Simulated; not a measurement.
# Simulated STM of Pd(111)-(2x1)-Ce surface alloy, part 4 of 4

What would an STM show on Pd(111)-(2x1)-Ce surface alloy at several biases?

Plane-wave DFT, PBE, built-in PAW (the session's first sound run).

So far, work function, upper face (eV): step 2 (relaxing the slab, PBE) 3.23; step 3 (band densities for the images, PBE) 3.27; step 4 (another functional: hamiltonian.xc = "r2scan") 3.32; step 5 (another functional: hamiltonian.xc = "lda") 3.56.

### 6. A changed input

This step: plane-wave DFT, PBE, built-in PAW; Tersoff-Hamann images.

A run with a changed input: it repeats the earlier run that gave the images with kpoints.mp_grid.grid from [12, 24, 1] to [3, 6, 1]; its output block differs too.

File input.yaml:

```yaml
crystal:
  lattice:
    - [5.5012907576, 0.0, 0.0]
    - [1.3753226894, 2.3821287749, 0.0]
    - [0.0, 0.0, 25.0776776414]
  atoms:
    - { symbol: Pd, position: [0.0, 0.0, 0.3389468563] }
    - { symbol: Pd, position: [0.5, 0.0, 0.3389468563] }
    - { symbol: Pd, position: [0.16666667, 0.33333333, 0.4285042938] }
    - { symbol: Pd, position: [0.66666667, 0.33333333, 0.4285042938] }
    - { symbol: Pd, position: [0.3362754439, 0.6616365069, 0.5228103432] }
    - { symbol: Pd, position: [0.8307186626, 0.6669940411, 0.5209819591] }
    - { symbol: Pd, position: [-0.0162452927, 0.014463016, 0.6119669302] }
    - { symbol: Ce, position: [0.4871059254, 0.0110455354, 0.6256740694] }
kpoints:
  mp_grid: { grid: [3, 6, 1] }
hamiltonian:
  xc: pbe
scf:
  occupations: { method: fermi_dirac, width: 0.05 }
  convergence: { dr2_threshold: 1.0e-09 }
  n_extra_bands: 18
efield:
  axis: 3
  dipole_correction: true
  ramp_position: 0.97
  ramp_width: 0.06
output:
  band_densities: [{ e_range: [-0.7, 0] }, { e_range: [0, 0.7] }]
  write_potential: true
  write_density: true
  volumetric_format: npy
```

On the command line:

```console
dft run input.yaml --threads 4 --pin off --max-ram 6144MiB --backend cpu --events-out ev --progress --plain --runs-dir out
```

Numbers of over 12 decimals in the logs are rounded to 6 here.

The log of the run:

```text
[...]
Crystal: 8 atoms, lattice volume = 328.638 Å³
Basis set: ecut = 420 eV, 6409 PW (Γ)
Bands: 87, of which v1, the nominal top of the filled ones, is band 69 counted from 1 (68 counted from 0)
Symmetry: 1 space group operations
[...]
k-points: 10 of 18 (time reversal used)
[...]
SCF iter   1: F=—  HF=-55384.965970 eV  |F-HF|=—  |Δ(HF+E_count)|=         —  Δρ=6.75e-2  dr2=1.03e2  ethr=1.77e-3  p=0.179 e·Å  D=9.84e-2 V/Å  ΔV_dip=-2.47 eV  dr2_dipole=3.48e1  V_vac-E_F(+/−)=2.82/5.29 eV  ⟨swp⟩=7.6  Hψ=3711  notcnv=0  defer=7
[...]
SCF iter  16: F=-55384.562117 eV  HF=-55384.562117 eV  |F-HF|=2.22e-9  |Δ(HF+E_count)|=   6.10e-9  Δρ=3.95e-7  dr2=8.18e-10  ethr=1.00e-12  p=0.146 e·Å  D=8.03e-2 V/Å  ΔV_dip=-2.01 eV  dr2_dipole=6.55e-12  V_vac-E_F(+/−)=3.28/5.29 eV  ⟨swp⟩=12.5  Hψ=3209  notcnv=0
SCF 1 converged in 16 iterations: F = -55384.562117 eV  dr2 = 8.18e-10
[...]
SCF converged after 16 iterations
Free energy (F): -55384.562117 eV
[...]
Internal energy: -55384.418915 eV  (E = F + TS)
E sigma→0 (E₀):  -55384.490516 eV
Entropy (-TS):   -0.143202 eV (-17.900 meV/atom)
Fermi energy:    4.980335 eV
Dipole field:    D = 0.080341 V/Å  (p = 0.145912 e·Å, saw-weighted, corrected)
Work function:   Φ+ = 3.2782 eV   Φ− = 5.2930 eV
[...]
--- Band table (eV; the first three rows and the last of 10) ---
  k-point 0: bands = [... 65 lower, 4.7554, 4.8409, 4.8574, 4.9988, 5.0118, 5.0951, 5.1388, 5.2978, ... 14 higher]
  k-point 1: bands = [... 65 lower, 4.3399, 4.5138, 4.7415, 4.8595, 5.0633, 5.1671, 5.2716, 5.4207, ... 14 higher]
  k-point 2: bands = [... 65 lower, 4.6579, 4.6948, 4.8821, 4.9258, 5.0913, 5.2609, 5.3388, 5.5425, ... 14 higher]
  k-point 9: bands = [... 65 lower, 4.5503, 4.6441, 4.6822, 4.8146, 4.8544, 4.9690, 5.0415, 5.2128, ... 14 higher]
--- Band densities, each state counted as filled ---
  window                                       electrons  max residual (eV)  cut levels
  e_range: [-0.7, 0]                           12.000000             3.0e-6           0
  e_range: [0, 0.7]                            11.333333             4.0e-4           0
```

Run time: 13 s. Hardware: 4 threads of Arm Neoverse V1, shared host; peak memory 0.98 GiB; 52 s of CPU time.

| quantity | this run | earlier run | difference |
| --- | --- | --- | --- |
| work function, upper face (eV) | 3.278 | 3.265 | 0.013 |
| work function, lower face (eV) | 5.293 | 5.293 | 3.8e-5 |
| dipole along the normal (e·Å) | 0.1459 | 0.1469 | -9.5e-4 |
| decay constant at -0.7 V (Å⁻¹) | 1.038 | 1.044 | -0.0060 |
| corrugation at -0.7 V, setpoint from 3 Å (Å) | 0.6623 | 0.6353 | 0.027 |
| decay constant at +0.7 V (Å⁻¹) | 0.9008 | 0.8863 | 0.014 |
| corrugation at +0.7 V, setpoint from 3 Å (Å) | 1.146 | 0.6942 | 0.45 |

What moves beyond 0.01 in its unit (for the dipole 0.5 % and 5e-5 e·Å, for corrugations under 0.1 Å a tenth of their size): corrugation at +0.7 V, setpoint from 3 Å (+0.452 Å), corrugation at -0.7 V, setpoint from 3 Å (+0.027 Å), decay constant at +0.7 V (+0.0145 Å⁻¹), work function, upper face (+0.0132 eV) and dipole along the normal (-0.000954 e·Å).

The change shows in the results, which are not taken further.

### 7. Varying the input

An input spoilt on purpose, to show how the run answers: it repeats the earlier run that gave the images with efield.ramp_width from 0.06 to 0.9, and scf.max_iter set to 100; its output block differs too.

Changes to input.yaml since step 6:

```diff
@@ -15,3 +15,3 @@
 kpoints:
-  mp_grid: { grid: [3, 6, 1] }
+  mp_grid: { grid: [12, 24, 1] }
 hamiltonian:
@@ -22,2 +22,3 @@
   n_extra_bands: 18
+  max_iter: 100
 efield:
@@ -26,3 +27,3 @@
   ramp_position: 0.97
-  ramp_width: 0.06
+  ramp_width: 0.9
 output:
```

The log of the run:

```text
scf.n_extra_bands = 18 over 69 filled bands (N_el = 138.0): the run solves 87 bands
Engine: dft, aarch64-unknown-linux-gnu
Pseudopotentials: kind: paw
Pseudopotential: Pd, paw, valence charge 18, recommended cutoff 420 eV (normal), Pd.paw
Pseudopotential: Ce, paw, valence charge 12, recommended cutoff 420 eV (normal), Ce.paw
Functional definition: PBE
  parameter kappa = 0.804
  parameter beta = 0.066725
  exchange = pbe_x(kappa = kappa, mu = beta*pi^2/3)
  correlation = pbe_c(beta = beta)
Crystal: 8 atoms, lattice volume = 328.638 Å³
Basis set: ecut = 420 eV, 6409 PW (Γ)
Bands: 87, of which v1, the nominal top of the filled ones, is band 69 counted from 1 (68 counted from 0)
Symmetry: 1 space group operations
Space group: P1 (ITA 1), of the structure as read, at distance tolerance 6.9e-5 Å
k-points: 146 of 288 (time reversal used)
Non-local potential: Pd, projectors of the file, l = 0: 2, l = 1: 2, l = 2: 2, l = 3: 1
Non-local potential: Ce, projectors of the file, l = 0: 3, l = 1: 2, l = 2: 2, l = 3: 3
PAW form: soft (Blöchl's): semilocal exchange-correlation on the pseudo side does not see the compensation charge
PAW one-centre angular grid: Pd, 590 points (default); XC on 64 Gauss nodes
PAW one-centre angular grid: Ce, 590 points (default); XC on 64 Gauss nodes
Initial density: superposition of atomic densities (neutral atoms: chi_scale 0, normalization atom), corrected by the library's trained network
Initial wavefunctions: pseudopotential atomic-orbital guess
Functional: x = pbe(κ = 0.804, μ = 0.219515), c = pbe(β = 0.066725)
Error: efield: ion 0 (Pd) at fractional coordinate 0.3389 along the field axis lies inside the sawtooth ramp with 2 of the planes that the density is read on at each end, [0.9589, 0.8811] — the ramp must sit in vacuum (an ion there feels the fictitious reversed slope); set or move the ramp (efield.ramp_position / ramp_width) or move the geometry
```

Elapsed: 0.61 s, on 4 threads; peak memory 1.6 GiB.

The program refused the input before any cycle.

The program's message: “Error: efield: ion 0 (Pd) at fractional coordinate 0.3389 along the field axis lies inside the sawtooth ramp with 2 of the planes that the density is read on at each end, [0.9589, 0.8811] — the ramp m …”

The fault put into the input: a ramp so wide that it reaches the atoms.

### 8. Summary of results

| Quantity | Value |
| --- | --- |
| work function | 3.27 eV |
| filled states, sample bias -0.2 V, setpoint the mean density at 3 Å | corrugation 0.66 Å, highest 1.4 Å off the nearest upper atom (Ce) |
| filled states, sample bias -0.2 V, setpoint the mean density at 5 Å | corrugation 0.29 Å, highest over Pd |
| filled states, sample bias -0.7 V, setpoint the mean density at 3 Å | corrugation 0.64 Å, highest over Pd |
| filled states, sample bias -0.7 V, setpoint the mean density at 5 Å | corrugation 0.31 Å, highest over Pd |
| filled states, sample bias -1.5 V, setpoint the mean density at 3 Å | corrugation 0.57 Å, highest over Pd |
| filled states, sample bias -1.5 V, setpoint the mean density at 5 Å | corrugation 0.25 Å, highest over Pd |
| empty states, sample bias +0.2 V, setpoint the mean density at 3 Å | corrugation 0.42 Å, highest 1.4 Å off the nearest upper atom (Ce) |
| empty states, sample bias +0.2 V, setpoint the mean density at 5 Å | corrugation 0.11 Å, highest 1.4 Å off the nearest upper atom (Ce) |
| empty states, sample bias +0.7 V, setpoint the mean density at 3 Å | corrugation 0.69 Å, highest 1.3 Å off the nearest upper atom (Ce) |
| empty states, sample bias +0.7 V, setpoint the mean density at 5 Å | corrugation 0.22 Å, highest 1.3 Å off the nearest upper atom (Ce) |
| empty states, sample bias +1.5 V, setpoint the mean density at 3 Å | corrugation 0.50 Å, highest 1.4 Å off the nearest upper atom (Ce) |
| empty states, sample bias +1.5 V, setpoint the mean density at 5 Å | corrugation 0.12 Å, highest 1.4 Å off the nearest upper atom (Ce) |

What this shows: The bright spots lie over a site between the upper atoms or, by bias and height, over Pd in the filled states and over a site between the upper atoms in the empty states, with corrugations from 0.11 to 0.69 Å. Between 3 and 5 Å the density falls as exp(−2κz) with κ from 0.72 to 1.07 Å⁻¹, so the current drops by a factor of 4.3 to 8.4 per ångström. The Tersoff-Hamann model takes an s-wave tip and leaves out forces between tip and sample. The in-plane cell was held at the value typed in, not relaxed. The main runs have no spin polarisation; a magnetic state could lie lower and would change these results. Spin-orbit coupling is left out, which matters for the bands of elements this heavy.

[Logs are printed without paths, hosts, clocks, repeated set-up lines and the standing remarks that a program may print on its own settings, such as how far it seeks lower states.]

[Hosts, paths, dates, database ids (printed as entryN), source tags and the programs' standing remarks are cut or masked in the printed files.]
